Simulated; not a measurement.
# CH2 on Rh(111), ontop start, 2x2 cell: work function, bands and core levels, part 3 of 3

Wanted: core-level shifts and unfolded surface bands for CH2 on Rh(111), ontop start, 2x2 cell.

DFT, PBE, plane-wave PAW, scalar-relativistic; PAW set soft_1.

So far. Step 2 (The clean face): At the Fermi level the DOS is 6.62 states/eV a cell, and on the broadened curves Rh 4d holds 93 % of the total there. Step 4 (Layer-resolved bands, DOS and potential): The largest force component on a free atom is 0.078 eV/Å, so the geometry isn't quite at rest for these settings. At the Fermi level the DOS is 27.99 states/eV a cell, and on the broadened curves Rh 4d holds 93 % of the total there.

### 9. Constant-energy maps

System of this step: H2Rh16C. The cell holds 19 atoms: 2 H, 1 C and 16 Rh. Its edges and angles: a = 5.416 Å, b = 5.416 Å, c = 24.204 Å, α = 90.0°, β = 90.0°, γ = 60.0°. It derives from Rh. How the cell was made: adsorbate; added: CH2; site: ontop; coverage 0.25 monolayer; cell: 2x2; on one face. Regions: ad, 3 atoms (2 H and 1 C); L1, 4 atoms (4 Rh); L2, 4 atoms (4 Rh); L3, 4 atoms (4 Rh); rest, 4 atoms (4 Rh). Vacuum lies along c.

Analysers record intensity over the zone at fixed energy, so the same weights are taken on a square grid of wave vectors.

The input, input.yaml:

```yaml
crystal:
  lattice:
    - [5.4164379439, 0.0, 0.0]
    - [2.7082189719, 4.6907728574, 0.0]
    - [0.0, 0.0, 24.203754593]
  atoms:
    - { symbol: H, position: [0.3917964973, -0.4453201167, 0.6555339518] }
    - { symbol: H, position: [1.0380353012, -0.2686762802, 0.6803003443] }
    - { symbol: C, position: [0.1530198245, -0.3263110816, 0.6406268792] }
    - { symbol: Rh, position: [0.0146638365, -0.0072822565, 0.5844927076] }
    - { symbol: Rh, position: [0.5094544561, -0.004719585, 0.5808055303] }
    - { symbol: Rh, position: [0.0147958173, 0.4926249174, 0.584542734] }
    - { symbol: Rh, position: [0.5223603274, 0.4888837026, 0.582612648] }
    - { symbol: Rh, position: [0.8286761837, 0.3355605217, 0.4912013902] }
    - { symbol: Rh, position: [0.3345039615, 0.331126864, 0.4908632269] }
    - { symbol: Rh, position: [0.8359816271, 0.8318905164, 0.4911536044] }
    - { symbol: Rh, position: [0.3345188538, 0.8341205, 0.4908540457] }
    - { symbol: Rh, position: [0.166666667, 0.166666667, 0.401229135] }
    - { symbol: Rh, position: [0.666666667, 0.166666667, 0.401229135] }
    - { symbol: Rh, position: [0.166666667, 0.666666667, 0.401229135] }
    - { symbol: Rh, position: [0.666666667, 0.666666667, 0.401229135] }
    - { symbol: Rh, position: [0.0, 0.0, 0.30986928] }
    - { symbol: Rh, position: [0.5, 0.0, 0.30986928] }
    - { symbol: Rh, position: [0.0, 0.5, 0.30986928] }
    - { symbol: Rh, position: [0.5, 0.5, 0.30986928] }
kpoints:
  mp_grid: { grid: [12, 12, 1] }
scf:
  occupations: { method: fermi_dirac, width: 0.05 }
  n_extra_bands: 17
hamiltonian:
  xc: pbe
  pseudopotentials: { kind: paw, paw: { folder: soft_1 } }
output:
  forces: true
  write_potential: true
  volumetric_format: []
  eigenstates:
    kpoints:
      - [-0.4318698, 0.0440294, 0.0]
      - [-0.2886828, 0.115623, 0.0]
      - [-0.1454958, 0.1872164, 0.0]
      - [-0.0023088, 0.25881, 0.0]
      - [0.1408782, 0.3304034, 0.0]
      - [0.284065, 0.401997, 0.0]
      # [... 213 more points ...]
      - [-0.143187, -0.0715934, 0.0]
      - [0.0, 0.0, 0.0]
    e_range: [-3.0, 1.5]
    unfold:
      supercell_matrix: [[2, 0, 0], [0, 2, 0], [0, 0, 1]]
      layers:
        axis: 3
        edges: [0.144606, 0.423635, 0.423735, 0.574489, 0.574589, 0.845562]
efield:
  axis: 3
  dipole_correction: true
```

Launch:

```sh
> dft run input.yaml --threads 8 --pin off --max-ram 40960MiB --backend cuda --events-out ev --progress --plain --runs-dir out
```

Run time: 19 s. Hardware: 1 × NVIDIA GB200 with 8 threads of Arm Neoverse V2, shared host; peak memory 8.4 GiB; 100 s of CPU time.

This step gave:

| Quantity | Value |
| --- | --- |
| free energy | -102723.4709 eV |
| energy at zero smearing | -102723.3540 eV |
| smearing term TS | 0.2337 eV |
| Fermi energy | 5.227 eV |

A(k, E = +0.00 eV), top over kx and ky. Zero: Fermi level; centre [0, 0, 0]; axes [1, 0, 0], [0, 1, 0].

Values in eV⁻¹, 12 rows by 16 columns, each cell a mean:
```
0.63 0.65 0.48 0.60 0.44 0.40 0.49 0.69 0.71 0.48 0.45 0.48 0.63 0.44 0.61 0.57
0.49 0.62 0.40 0.51 0.48 0.47 0.73 0.52 0.52 0.73 0.45 0.47 0.52 0.40 0.62 0.49
0.72 0.69 0.53 0.65 0.46 0.43 0.49 0.79 0.78 0.48 0.37 0.44 0.71 0.54 0.73 0.73
0.95 0.81 0.59 0.57 0.56 0.59 0.74 0.70 0.66 0.67 0.52 0.61 0.62 0.44 0.81 0.84
0.43 0.57 0.63 0.65 1.11 0.65 0.32 0.44 0.43 0.33 0.61 1.04 0.65 0.59 0.61 0.39
0.51 0.52 0.46 0.51 0.68 0.38 0.49 0.56 0.57 0.51 0.44 0.71 0.48 0.48 0.51 0.46
0.46 0.51 0.48 0.48 0.71 0.44 0.51 0.57 0.56 0.49 0.38 0.68 0.51 0.46 0.52 0.51
0.39 0.61 0.59 0.65 1.04 0.61 0.33 0.43 0.44 0.32 0.65 1.11 0.65 0.63 0.57 0.43
0.84 0.81 0.44 0.62 0.61 0.52 0.67 0.66 0.70 0.74 0.59 0.56 0.57 0.59 0.81 0.95
0.73 0.73 0.54 0.71 0.44 0.37 0.48 0.78 0.79 0.49 0.43 0.46 0.65 0.53 0.69 0.72
0.49 0.62 0.40 0.52 0.47 0.45 0.73 0.52 0.52 0.73 0.47 0.48 0.51 0.40 0.62 0.49
0.57 0.61 0.44 0.63 0.48 0.45 0.48 0.71 0.69 0.49 0.40 0.44 0.60 0.48 0.65 0.63
```
Columns: kx (Å⁻¹) from -1.66 to 1.66; rows upwards: ky (Å⁻¹) from -1.66 to 1.66.

A(k, E = -0.50 eV), top over kx and ky. Zero: Fermi level; centre [0, 0, 0]; axes [1, 0, 0], [0, 1, 0].

Ten even steps from '_' (0.23 eV⁻¹) to '@' (1.43 eV⁻¹):
```
**--==::..--____::--::--::__..::..::----##
**..........::::..::**::::::::__..::::..**
##..____::::::::..==++==..::::::::____..##
##::::--..__::::::::**::::::::....::....**
##==----..::____::--..==::____--....--==**
##..++--::--::____::@@==::__::..::++--::**
::++==::====::..##**--##@@::::::++++++::::
::------++..%%%%--::__::==@@##::--==::::::
__::..::----##..::++__==....**----....--__
::__..--::::##::__====::__..##..........::
::::::____..%%==**++..++**==%%..____::::::
::..........##..__::====__::##::::--..__::
__--....----**....==__++::..##----::..::__
::::::==--::##@@==::__::--%%%%..++------::
::::++++++::::::@@##--**##..::====::==++::
**::--++::..::__::==@@::____::--::--++..##
**==--....--____::==..--::____::..----==##
**....::....::::::::**::::::::__..--::::##
##..____::::::::..==++==..::::::::____..##
**..::::..__::::::::**::..::::..........**
##----::..::..__::--::--::____--..::==--**
```
Columns: kx (Å⁻¹) from -1.66 to 1.66; rows upwards: ky (Å⁻¹) from -1.66 to 1.66.

Levels are drawn here with a half width of 0.08 eV, so heights of A(k,E) don't compare between steps with other widths.

In the map at +0.00 eV the intensity peaks 1.86 Å⁻¹ from the map's centre (the map runs past the first zone), and 69 % of the points pass 30 % of that peak; the grid step of 0.17 Å⁻¹ is coarse against sharp contours.

### 10. Summary of results

| Property | Result |
| --- | --- |
| work function | 4.26 eV (other face 5.16 eV) |
| change from the clean face | -0.88 eV |
| Rh 4d centre of the filled part above −10 eV, from the plotted curve, layer 3 | -2.97 eV |
| Rh 4d centre of the filled part above −10 eV, from the plotted curve, layer 1 | -2.55 eV |
| Rh core shifts among the listed atoms, from the last listed one | -0.20 to +0.00 eV |

**Reading.** The Fermi level of CH2 on Rh(111), ontop start, 2x2 cell lies 4.26 eV (other face 5.16 eV) below the vacuum, a change of -0.88 eV from the clean face. Only the strongest levels a point were stored, too few to count surface states. The group slid 1.5 Å sideways from its starting site. After relaxation C3 stands 1.39 Å above the top layer, bonded to 3 Rh atoms at 2.02 to 2.23 Å. The bare lower face differs from the lower face of the clean 1×1 slab by 0.00 eV, a measure of the error from mesh and slab. Core shifts by the Z+1 route: Rh -0.20 to +0.00 eV. Among the sites run, the most bound Rh 3d level is that of Rh12 (layer 3), bonded to 12 Rh; the least bound, 0.20 eV shallower, that of Rh6 (layer 1), tied with Rh4, bonded to 9 Rh and 1 C. At 21.2 eV the valence spectrum has its highest listed peaks within 10.8 eV at 0.7 eV (Rh 4d), 1.5 eV (Rh 4d) and 2.6 eV (Rh 4d). At 1486.7 eV the valence spectrum has its highest listed peaks within 13 eV at 0.7 eV (Rh 4d), 1.5 eV (Rh 4d), 2.6 eV (Rh 4d) and 3.7 eV (Rh 4d). The shell named is the one with most of the intensity, cross sections included, not always the one with most states there. In the main run, from 1486.7 eV towards hard X-rays the Rh 5s share grows by 10 points, as its cross section falls more slowly with photon energy than those of the shells it gains on. The slab's own atoms span 6.6 Å, so bulk bands appear as a few quantum-well levels, and states of the two faces can mix.

[Logs are printed without paths, hosts, clocks, repeated set-up lines and the standing remarks that a program may print on its own settings, such as how far it seeks lower states.]

[Hosts, paths, dates, database ids (printed as entryN), source tags and the programs' standing remarks are cut or masked in the printed files.]

[Maps of the electrostatic potential energy from the program leave out the sawtooth potential of an applied field or a dipole correction, so their vacuum need not be flat; work functions include it.]
